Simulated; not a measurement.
# 1T-PbCl2 monolayer in a perpendicular field, part 2 of 2

What dipole does a perpendicular field induce in the 1T-PbCl2 monolayer, and does the gap follow? A positive field points along +c.

Plane-wave DFT, PBE-D4, built-in PAW (the session's first sound run).

So far, gap on the k-mesh (eV): 3.14 in steps 2, 5, 6, 7 and 8.

## 10. Relaxing in the field, field 0.1 V/Å

This step: plane-wave DFT, PBE-D4, built-in PAW.

Now the atoms may follow the field. A weak field makes forces of meV/Å to tens of meV/Å, so the force tolerance is set well below the usual one.

File input.yaml:

```yaml
crystal:
  lattice:
    - [4.3668468487, 0.0, 0.0]
    - [-2.1834234243, 3.7818003054, 0.0]
    - [0.0, 0.0, 21.0721958269]
  atoms:
    - { symbol: Cl, position: [0.6666666667, 0.3333333333, 0.4271030923] }
    - { symbol: Pb, position: [0.0, 0.0, 0.5] }
    - { symbol: Cl, position: [0.3333333333, 0.6666666667, 0.5728969077] }
kpoints:
  mp_grid: { grid: [12, 12, 1] }
hamiltonian:
  xc: pbe
  dispersion: d4
scf:
  occupations: { method: fermi_dirac, width: 0.05 }
  convergence: { dr2_threshold: 1.0e-10 }
efield:
  axis: 3
  dipole_correction: true
  ramp_position: 0.97
  ramp_width: 0.06
  amplitude: 0.1
relax:
  f_tol: 0.001
  max_steps: 60
output:
  write_potential: true
  write_density: true
  volumetric_format: npy
```

The run is started by

```
dft run input.yaml --threads 2 --pin off --max-ram 3072MiB --backend cpu --events-out ev --progress --plain --runs-dir out
```

The job ended after 13 s (2 threads of Arm Neoverse V2, shared host; peak memory 0.5 GiB; 26 s of CPU time).

Relaxation path:

```
step  energy less that of the first step (eV)  largest force component (eV/Å)
   1                                   0.0000                          0.0573
   2                                  -0.0003                          0.0098
   3                                  -0.0003                          0.0003
```

Forces are held to the 6 operations that the run works with; a distortion that breaks them can't arise in this run.

The relaxed structure:

```xyz
3
Lattice="4.3668 0.0000 0.0000 -2.1834 3.7818 0.0000 0.0000 0.0000 21.0722" Properties=species:S:1:pos:R:3
Cl    2.1834    1.2606    8.9959
Pb    0.0000    0.0000   10.5426
Cl    0.0000    2.5212   12.0698
```

This step gave:

```
gap on the k-mesh       : 3.139 eV
dipole along the normal : 0.04243 e·Å
```

The relaxation took 3 steps and lowered the energy by 2.8e-4 eV; the largest force on the free atoms ends at 2.6e-4 eV/Å.

The dipole is 0.0424 e·Å, and the gap on the mesh 3.139 eV.

## 11. Field on, atoms free, field -0.1 V/Å

The opposite sign, again from the field-free geometry; the difference of the two cancels what relaxes without a field.

input.yaml: that of step 10 with these lines changed.

```diff
@@ -22,3 +22,3 @@
   ramp_width: 0.06
-  amplitude: 0.1
+  amplitude: -0.1
 relax:
```

The job ended after 13 s (2 threads; peak memory 0.5 GiB; 25 s of CPU time).

Relaxation path:

```
step  energy less that of the first step (eV)  largest force component (eV/Å)
   1                                   0.0000                          0.0573
   2                                  -0.0003                          0.0098
   3                                  -0.0003                          0.0003
```

The run keeps the 6 symmetry operations that it works with, so distortions that break them were not tested.

The relaxed structure:

```xyz
3
Lattice="4.3668 0.0000 0.0000 -2.1834 3.7818 0.0000 0.0000 0.0000 21.0722" Properties=species:S:1:pos:R:3
Cl    2.1834    1.2606    9.0024
Pb    0.0000    0.0000   10.5296
Cl    0.0000    2.5212   12.0763
```

Numbers from this step:

```
dipole along the normal : -0.04243 e·Å
```

The relaxation took 3 steps and lowered the energy by 2.8e-4 eV; the largest force on the free atoms ends at 2.6e-4 eV/Å.

The dipole is -0.0424 e·Å, and the gap on the mesh 3.139 eV.

## 12. Response, atoms relaxed

This step: plane-wave DFT, PBE-D4, built-in PAW; response to a field along the normal, atoms relaxed.

The same analysis on the two relaxed runs holds the ionic part too; their mesh is coarser, so small differences from the held value can come from that.

This step gave:

```
equivalent conductor thickness p/(ε₀AE) : 4.649 Å
distance between the outer atoms        : 3.074 Å
```

The dipole of the cell by applied field:

```
applied field (V/Å)  dipole of the cell (e·Å)
            -0.1000                   -0.0424
             0.1000                    0.0424
```

Local field over the applied field, running mean. From the potentials at -0.1 and 0.1 V/Å; running mean over 2.5 Å. Table of local field over applied field by z:

```
z (Å)  local field over applied field
  4.5                           1.000
  5.0                           0.999
  5.5                           0.995
  6.0                           0.984
  6.5                           0.943
  7.0                           0.799
  7.5                           0.724
  8.0                           0.767
  8.5                           0.825
  9.0                           0.357
  9.5                           0.110
 10.0                          -0.331
 10.5                          -0.395
 11.0                          -0.391
 11.5                          0.0679
 12.0                           0.300
 12.5                           0.768
 13.0                           0.778
 13.5                           0.728
 14.0                           0.774
 14.5                           0.932
 15.0                           0.980
 15.5                           0.995
 16.0                           0.999
 16.5                           1.000
```

Electrons, planar mean, per unit field. Induced electron density against z:

```
z (Å)  induced electron density (e/Å³ per V/Å)
 4.10                                   8.8e-7
 4.54                                   6.3e-7
 4.98                                   4.4e-6
 5.41                                   1.2e-5
 5.85                                   4.1e-5
 6.29                                   1.2e-4
 6.73                                   3.8e-4
 7.17                                  0.00113
 7.61                                  0.00340
 8.05                                  0.00969
 8.49                                   0.0129
 8.93                                  -5.7e-4
 9.37                                  -0.0147
 9.80                                  -0.0471
10.24                                  -0.0569
10.83                                   0.0569
11.27                                   0.0471
11.71                                   0.0147
12.15                                   5.7e-4
12.58                                  -0.0129
13.02                                 -0.00969
13.46                                 -0.00340
13.90                                 -0.00113
14.34                                  -3.8e-4
14.78                                  -1.2e-4
15.22                                  -4.1e-5
15.66                                  -1.2e-5
16.10                                  -4.4e-6
16.54                                  -6.3e-7
16.97                                  -8.8e-7
```

The induced dipole is that of a conductor 4.65 Å thick.

## 13. With spin-orbit coupling, k-mesh 12×12×1

This step: plane-wave DFT, PBE, fully relativistic PAW with spin-orbit coupling.

Heavy atoms split their bands by spin-orbit coupling, so this run uses fully relativistic files and two-component states.

input.yaml, the sections that differ from step 11:

```yaml
kpoints:
  mp_grid: { grid: [12, 12, 1] }
  band_path: { path: [[0, 0, 0], [0.12, 0, 0]], npoints: 24 }
hamiltonian:
  xc: pbe
  pseudopotentials: { kind: paw_fr }
magnetization:
  noncollinear: true
  spin_orbit: true
scf:
  occupations: { method: fermi_dirac, width: 0.05 }
  convergence: { dr2_threshold: 1.0e-09 }
efield:
  axis: 3
  dipole_correction: true
  ramp_position: 0.97
  ramp_width: 0.06
  amplitude: 0
# crystal, output: as in step 11
# relax: removed
```

The job ended after 52 s (2 threads; peak memory 1.2 GiB; 1.7 min of CPU time).

Numbers from this step:

```
gap on the k-mesh                  : 2.634 eV
dipole along the normal            : -4.44e-7 e·Å
gap along the path                 : 2.986 eV
smallest direct gap along the path : 3.157 eV
ionisation energy, upper face      : 7.415 eV
electron affinity, upper face      : 4.781 eV
gap, the smaller of path and mesh  : 2.634 eV
```

Electronic bands along the path, in eV, zero at the Fermi level of the run, which the smearing sets inside the gap:

```
  point  band 25  band 26  band 27  band 28  band 29  band 30  band 31  band 32
      Γ    -2.38    -2.38    -1.90    -1.90     1.26     1.26     3.13     3.13
halfway    -2.38    -2.38    -1.84    -1.84     1.33     1.33     3.14     3.14
    end    -2.37    -2.37    -1.73    -1.73     1.49     1.49     3.17     3.17
```

The gap is 2.63 eV, with the valence edge 7.42 eV and the conduction edge 4.78 eV under the upper vacuum level.

## 14. With spin-orbit coupling, k-mesh 12×12×1, field -0.2 V/Å

The same in a field along the normal.

input.yaml: that of step 13 with these lines changed.

```diff
@@ -26,3 +26,3 @@
   ramp_width: 0.06
-  amplitude: 0
+  amplitude: -0.2
 output:
```

Wall time 53 s (2 threads); peak memory 1.2 GiB; 1.7 min of CPU time.

Numbers from this step:

```
gap on the k-mesh                  : 2.632 eV
dipole along the normal            : -0.07430 e·Å
gap along the path                 : 2.977 eV
smallest direct gap along the path : 3.149 eV
gap, the smaller of path and mesh  : 2.632 eV
```

The dipole is -0.0743 e·Å, and the gap 2.632 eV.

## 15. A changed input

This step: plane-wave DFT, PBE-D4, built-in PAW.

An input spoilt on purpose, to show how the run answers: it repeats the earlier run at 0.03 V/Å with basis.ENCUT to 400, and scf.max_iter set to 100.

input.yaml, the sections that differ from step 14:

```yaml
kpoints:
  mp_grid: { grid: [18, 18, 1] }
  band_path:
    path: [[0, 0, 0], [0.5, 0, 0], [0.33333333, 0.33333333, 0], [0, 0, 0]]
    npoints: 16
hamiltonian:
  xc: pbe
  dispersion: d4
scf:
  occupations: { method: fermi_dirac, width: 0.05 }
  convergence: { dr2_threshold: 1.0e-10 }
  max_iter: 100
efield:
  axis: 3
  dipole_correction: true
  ramp_position: 0.97
  ramp_width: 0.06
  amplitude: 0.03
basis:
  ENCUT: 400
# crystal, output: as in step 14
# magnetization: removed
```

Wall time 0.02 s (2 threads); peak memory 0.023 GiB.

The input was rejected at the start.

The program's message: “Error: YAML parse error: error: line 33 column 3: unknown field `ENCUT`, expected one of ecutwfc, ecutrho_ratio, smooth_cutoff_half_width, xc_grid, low_memory, fft_grid_basis, precision, gaussian, spl …”

The fault put into the input: a keyword of another program.

## 16. Varying the input

Another changed input: it repeats the earlier run at 0.03 V/Å with efield.ramp_width from 0.06 to 0.15 and efield.dipole_correction from true to false.

input.yaml: that of step 15 with these lines changed.

```diff
@@ -20,8 +20,7 @@
   convergence: { dr2_threshold: 1.0e-10 }
-  max_iter: 100
 efield:
   axis: 3
-  dipole_correction: true
+  dipole_correction: false
   ramp_position: 0.97
-  ramp_width: 0.06
+  ramp_width: 0.15
   amplitude: 0.03
@@ -31,3 +30 @@
   volumetric_format: npy
-basis:
-  ENCUT: 400
```

Wall time 16 s (2 threads); peak memory 0.63 GiB; 32 s of CPU time.

```
                               quantity  this run  earlier run  difference
          dipole along the normal (e·Å)   0.01367      0.01105      0.0026
                gap along the path (eV)     3.138        3.138     -1.8e-5
smallest direct gap along the path (eV)     3.660        3.660     -1.0e-4
                 gap on the k-mesh (eV)     3.138        3.138     -1.7e-5
```

With the dipole correction off, the periodic images add a field of their own to the typed one.

What moves beyond 0.01 in its unit (for the dipole 0.5 % and 5e-5 e·Å): dipole along the normal (+0.00262 e·Å).

These numbers are not those of the isolated slab.

## 17. Summary of results

| Item | Value |
| --- | --- |
| gap without field | 3.14 eV |
| ionisation energy, upper face | 7.44 eV |
| electron affinity, upper face | 4.30 eV |
| equivalent conductor thickness, atoms held | 4.04 Å |
| equivalent conductor thickness, atoms relaxed | 4.65 Å |

What this shows: The induced dipole equals that of a perfect conductor 4.04 Å thick, while the outer atoms lie 3.07 Å apart; an out-of-plane ε follows only once a thickness t is chosen, by 1 − 1/ε = 4.04 Å / t. The gap stays within 0.01 eV of 3.14 eV over the fields run, up to 0.25 V/Å in size. Letting the atoms follow the field adds 0.61 Å to the equivalent conductor thickness: the ionic part of the response. Semilocal functionals give gaps that are too small, and excitons are not included. The field series itself is without spin-orbit coupling.

[Logs are printed without paths, hosts, clocks, repeated set-up lines and the standing remarks that a program may print on its own settings, such as how far it seeks lower states.]

[Hosts, paths, dates, database ids (printed as entryN), source tags and the programs' standing remarks are cut or masked in the printed files.]

[Maps of the electrostatic potential energy from the program leave out the sawtooth potential of an applied field or a dipole correction, so their vacuum need not be flat; planar profiles and work functions include it.]
